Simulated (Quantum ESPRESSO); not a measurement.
# Energy and gap at +3 % biaxial strain: In2S2, 1 layer

**Set-up.** Quantum ESPRESSO 7.5 driven by ASE, PBE, GBRV ultrasoft, ESM (bc1); atomic heights clamped; cell area 13.322 Å² at zero strain.

| strain (%) | energy (meV a cell) | gap on the mesh (eV) |
| --- | --- | --- |
| −3 | 89.83 | 2.014 |
| −1.5 | 20.69 | 1.826 |
| 0 | 0.00 | 1.641 |
| +1.5 | 21.78 | 1.466 |

To predict: What are energy and gap at +3 %, and how stiff is the sheet?

**Fit.** About zero, E'' = (20.69 + 21.78 − 2 × 0.00)/1.5² = 18.88 meV per %² and E' = (21.78 − 20.69)/3 = 0.36 meV per %. With E = A K ε², where K = (C11 + C22)/2 + C12 (C11 + C12 for a hexagonal sheet), K = 18.88 × 10/(2 × 13.322) × 16.02 = 113 N/m. The parabola gives E(+3 %) = 0.00 + 3 × (0.36) + 4.5 × 18.88 = 86.0 meV. Continuing the last slope, the gap is 2 × 1.466 − 1.641 = 1.291 eV.

What the calculation gave: E = 80.6 meV and the gap 1.304 eV. The parabola misses by +5.4 meV, too high, since bonds soften under tension. The gap's line misses by −0.013 eV.

**Limits.** Clamped heights stiffen sheets with several planes. Semilocal gap, no spin-orbit coupling.

Cost of the run (Quantum ESPRESSO, whole script of 5 runs, PBE, InS, k-mesh 12×12×1, cutoff 40 Ry): 12 min of wall time on 2 MPI ranks of Arm Neoverse V1, shared host.
